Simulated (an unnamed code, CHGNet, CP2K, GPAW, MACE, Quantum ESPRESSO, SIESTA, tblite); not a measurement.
## Random packing of Na45P55 (at. %) (65 atoms) in tblite

How near does tblite come to plane waves for random packing of Na45P55 (at. %) (65 atoms)?

Main program and level: tblite 0.8.0; the method is named at each step.

## Step 1: Set-up

The cell holds 65 atoms: 29 Na and 36 P. Cell: a = 11.120 Å, b = 11.120 Å, c = 11.120 Å, α = 90.0°, β = 90.0°, γ = 90.0°. 65 atoms (29 Na, 36 P) packed at random in a cube at 2.15 g/cm³ and pushed apart as soft spheres; a start for melting by ab initio MD, not an equilibrated structure. Then every atom was moved at random, 0.05 Å r.m.s. a Cartesian component.

The yardstick, on the same geometry:

```
method                 : Kohn-Sham DFT, PBE, SSSP efficiency 1.3.0 pseudopotentials, plane waves (Quantum ESPRESSO 7.5); sssp-pbe-1.3.0-efficiency, cutoffs 45/360 Ry, Γ point
r.m.s. force component : 0.7847 eV/Å
longest force          : 2.947 eV/Å
pressure               : 3.152 GPa
time                   : 2.7 min on 4 MPI ranks of Arm Neoverse V1, shared host
CPU time               : 11 min
```

## Step 2: GFN1-xTB

Method: GFN1-xTB tight binding, diagonalisation.

run.py

```python
import numpy as np
from ase.io import read
from tblite.ase import TBLite

atoms = read("structure.xyz")
atoms.calc = TBLite(method="GFN1-xTB", electronic_temperature=580, accuracy=1.0, max_iterations=250, mixer_damping=0.1, verbosity=1)
energy = atoms.get_potential_energy()
forces = atoms.get_forces()
print(f"energy {energy:.6f} eV")
print("forces (eV/A)")
for i, (a, f) in enumerate(zip(atoms, forces)):
    print(f"{i:4d} {a.symbol:2s} {f[0]:10.5f} {f[1]:10.5f} {f[2]:10.5f}")
stress = -atoms.get_stress(voigt=False) * 160.21766
print("stress (GPa, compression positive)")
for row in stress:
    print(" ".join(f"{x:10.4f}" for x in row))
print("charges (e)")
print(np.array2string(atoms.get_charges(), precision=4, suppress_small=True, max_line_width=110, threshold=100000))
```

structure.xyz

```xyz
65
Lattice="11.11950 0.00000 0.00000 0.00000 11.11950 0.00000 0.00000 0.00000 11.11950" Properties=species:S:1:pos:R:3 pbc="T T T"
Na 10.77546 8.66354 0.47436
Na 4.80418 0.28655 6.80591
Na 10.49369 0.71209 0.35471
Na 2.33509 11.10126 2.16808
Na 6.15253 8.28036 2.13061
Na 8.01694 3.42447 10.89188
Na 9.86366 3.52210 8.49886
Na 4.56611 3.46317 2.04855
Na 1.15910 9.09842 4.27245
Na 1.43909 1.41785 8.24389
Na 2.20689 0.71587 5.07561
Na 9.02459 1.89209 2.48043
Na 4.08453 9.97786 4.13523
Na 5.32224 3.83589 10.53195
Na 8.00871 0.22795 5.54429
Na 0.44133 2.01986 3.46072
Na 10.70152 0.11108 5.13499
Na 3.57692 10.67550 10.77135
Na 4.05517 7.50911 5.19181
Na 6.59119 8.92518 5.38328
Na 0.30301 6.49034 3.71013
Na 5.84497 5.57721 5.78347
Na 1.46355 9.92838 6.97871
Na 3.42670 8.61583 1.62489
Na 10.04725 10.36871 2.62543
Na 9.41166 7.61441 9.42500
Na 1.45465 9.44946 9.69520
Na 7.80922 0.19593 0.45267
Na 7.12437 3.96110 3.06287
P 5.52750 9.10743 9.99721
P 2.34666 2.68625 10.42620
P 5.12509 0.85298 2.53636
P 5.50237 7.84103 7.36044
P 7.76241 3.27925 5.57042
P 7.38035 6.04089 8.95531
P 10.06493 10.11541 9.52452
P 8.39467 1.25150 8.73659
P 7.85393 8.73448 0.12843
P 10.76078 3.60761 5.85620
P 4.81007 1.18968 9.33382
P 3.39756 2.45819 6.80725
P 8.56524 7.93287 3.82622
P 2.97791 4.50462 9.58156
P 1.99384 2.43473 1.43886
P 8.27502 5.70530 6.56473
P 10.20981 4.23442 3.07365
P 4.93672 5.10819 8.33540
P 3.70391 9.50006 8.43281
P 5.14288 2.07412 5.00544
P 2.91442 4.63416 6.51225
P 8.23054 6.25717 2.47131
P 7.46497 10.28787 3.31784
P 4.07596 5.42865 3.77752
P 1.36014 5.56475 0.64004
P 10.35893 0.13633 7.78621
P 6.60654 2.04710 6.98749
[... 5 atom lines left out ...]
P 10.00344 6.23726 0.87221
P 5.42609 5.73333 1.46911
P 1.72052 6.44420 6.07314
P 2.28028 4.52797 2.62965
```

Command:

```bash
$ OMP_NUM_THREADS=1 python run.py > output.txt
```

What it wrote:

```text
------------------------------------------------------------
  cycle        total energy    energy error   density error
------------------------------------------------------------
      1     -97.74996940448  -9.7720942E+01   4.8558006E-01
      2     -100.8683340453  -3.1183646E+00   4.1585534E-01
      3     -101.5937924972  -7.2545845E-01   3.8100945E-01
      4     -101.8653160148  -2.7152352E-01   3.2011898E-01
      5     -101.8011097988   6.4206216E-02   2.5479093E-01
      6     -102.2101082315  -4.0899843E-01   1.4127654E-01
      7     -102.6930301187  -4.8292189E-01   4.9464142E-02
      8     -102.8001538054  -1.0712369E-01   2.3121943E-02
      9     -102.8074463351  -7.2925297E-03   1.6934512E-02
     10     -102.8088436602  -1.3973251E-03   1.3581419E-02
     11     -102.8104993478  -1.6556876E-03   9.2463603E-03
     12     -102.8120279834  -1.5286356E-03   5.3654553E-03
     13     -102.8121514273  -1.2344389E-04   4.4070534E-03
     14     -102.8121574705  -6.0431798E-06   2.7409687E-03
     15     -102.8121356983   2.1772207E-05   1.4213276E-03
     16     -102.8122163951  -8.0696846E-05   6.8405603E-04
     17     -102.8122263576  -9.9625257E-06   4.4607007E-04
     18     -102.8122271111  -7.5344097E-07   3.1294368E-04
     19     -102.8122275127  -4.0167097E-07   1.2087150E-04
     20     -102.8122279881  -4.7534571E-07   6.5578154E-05
     21     -102.8122280349  -4.6818144E-08   4.5041786E-05
     22     -102.8122280442  -9.3056940E-09   3.0388537E-05
     23     -102.8122280471  -2.8729659E-09   1.4384380E-05
------------------------------------------------------------
energy -2797.663225 eV
forces (eV/A)
   0 Na   -0.00782   -0.55598    0.71435
   1 Na    0.23774   -0.82663    0.64885
   2 Na    1.12844    0.81481   -1.12585
   3 Na   -0.25339    0.46268   -0.14692
   4 Na    0.59960   -0.35616   -0.29233
   5 Na    0.26042    0.30906   -0.26226
   6 Na   -0.19963   -0.18257   -0.22129
   7 Na   -0.51388   -1.08391    0.34233
   8 Na    0.10111   -0.81237   -0.22829
   9 Na    0.24916    0.89243    0.33253
  10 Na    1.38396    1.18946    0.42799
  11 Na   -1.14750    0.46143    0.30838
  12 Na    1.10173    0.72288   -0.21200
  13 Na   -0.29774    0.03922   -0.53030
  14 Na   -0.38584    0.70843    1.10782
  15 Na    0.45431    1.74863   -0.30744
  16 Na   -1.02109    0.07389    1.24938
  17 Na    0.82660    0.74904    0.35103
  18 Na   -0.92666   -0.36641    0.51260
  19 Na    0.77570   -0.42419    0.19231
  20 Na   -0.52399   -0.89721   -0.20059
  21 Na    0.34115   -1.11351    0.37030
  22 Na    0.30587   -0.59475    0.15298
  23 Na    0.02090   -1.44671   -0.45018
[...]
57 P     1.03650    2.13752    1.99866
  58 P     0.43030    0.76525    0.40840
  59 P    -0.83351   -1.93229   -0.90702
  60 P     0.06750    1.57421   -1.36835
  61 P    -0.09837   -1.81545    0.89038
  62 P    -0.04583    0.79773    1.85410
  63 P    -0.48890    0.20923    1.49740
  64 P    -0.97530    0.33690   -0.20990
stress (GPa, compression positive)
   -0.6068     0.1768    -0.0787
    0.1768    -0.3964    -0.6552
   -0.0787    -0.6552    -0.9940
charges (e)
[ 0.2554  0.3706  0.2154  0.0171  0.3735  0.2976  0.3946  0.3951  0.0029  0.3596  0.1652  0.2319  0.1374
  0.3723  0.3754  0.2396  0.162   0.306   0.283   0.3317  0.3806  0.4242  0.2805  0.1835  0.0775  0.4439
  0.3186  0.2966  0.3518 -0.1157 -0.1428 -0.4705 -0.2618 -0.1854 -0.2007 -0.2941 -0.2822 -0.3535 -0.2893
 -0.3564 -0.2418 -0.2852 -0.0512 -0.2385 -0.1543 -0.2605 -0.1073 -0.3157 -0.2065 -0.0593 -0.1211 -0.4699
 -0.2688 -0.0687 -0.1919 -0.1319 -0.2535 -0.2676 -0.2431 -0.1348 -0.1538 -0.1822 -0.3942 -0.1841 -0.105 ]
```

Hardware: 1 thread of Arm Neoverse V1, shared host.

Banners, paths, timers and routine set-up lines are dropped from the logs unmarked, and long logs keep their key lines alone; longer cuts are marked.

Against the reference:

- r.m.s. force component: 0.8961 eV/Å
- r.m.s. difference of force components: 371.2 meV/Å
- longest difference of force vectors: 1138 meV/Å
- force difference over r.m.s. force: 47.31 %
- slope of forces against the reference's: 1.04
- correlation of force components: 0.9108
- pressure: -0.6657 GPa
- pressure difference: -3.818 GPa

Length of the force difference by element (eV/Å):

```csv
element,atoms,mean,most
Na,29,0.62,1.1
P,36,0.58,1.0
```

Local excerpt of 9 atoms (numbers count through the whole input) about Na9, whose charge lies farthest from its element's mean; x, y, z are measured from there.

| atom | x | y | z | distance (Å) | Mulliken charge (e) | Fx | Fy | Fz (eV/Å) |
| --- | --- | --- | --- | --- | --- | --- | --- | --- |
| Na9 | 0.00 | 0.00 | 0.00 | 0.00 | 0.00 | 0.10 | -0.81 | -0.23 |
| Na17 | -1.58 | 2.13 | 0.86 | 2.79 | 0.16 | -1.02 | 0.07 | 1.25 |
| Na21 | -0.86 | -2.61 | -0.56 | 2.80 | 0.38 | -0.52 | -0.90 | -0.20 |
| Na23 | 0.30 | 0.83 | 2.71 | 2.85 | 0.28 | 0.31 | -0.59 | 0.15 |
| Na11 | 1.05 | 2.74 | 0.80 | 3.04 | 0.17 | 1.38 | 1.19 | 0.43 |
| Na25 | -2.23 | 1.27 | -1.65 | 3.05 | 0.08 | -0.55 | -1.15 | 0.15 |
| Na13 | 2.93 | 0.88 | -0.14 | 3.06 | 0.14 | 1.10 | 0.72 | -0.21 |
| Na4 | 1.18 | 2.00 | -2.10 | 3.13 | 0.02 | -0.25 | 0.46 | -0.15 |
| P64 | 0.56 | -2.65 | 1.80 | 3.26 | -0.18 | -0.49 | 0.21 | 1.50 |

Atoms are counted from 1 here, from 0 in the log.

Forces lie 47 % from the reference's.

## Step 3: Summary of results

* force difference from the reference: tblite GFN1-xTB, 47 %

In words: Tight binding differs by 47 % (tblite GFN1-xTB); it is another model, with fitted parameters of its own, and the xTB methods hold dispersion. Its pressure misses by -3.8 GPa. Periodic xTB results under one method name differ between programs and library versions. The reference's pressure holds the uncorrected Pulay stress of its 45 Ry basis, so small pressure differences, and their order, may be the reference's own error. The electron count is odd in QE PBE, sssp-1.3.0-efficiency, 45/360 Ry, and they have no spin polarisation, so the unpaired electron is spread evenly over both spins. The reference's pressure of 3.2 GPa belongs to a cell and atoms that aren't relaxed at this level. The electronic-structure runs sample only Γ, in a cell whose shortest periodic width is 11 Å, which is coarse for a cell with partly filled levels.

[Also dropped from logs without a mark: logging warnings of Python, and SIESTA's first energy breakdown and zero terms.]

[Logs are printed without paths, hosts, clocks, repeated set-up lines and the standing remarks that a program may print on its own settings, such as how far it seeks lower states.]

[Hosts, paths, dates, database ids (printed as entryN), source tags and the programs' standing remarks are cut or masked in the printed files.]
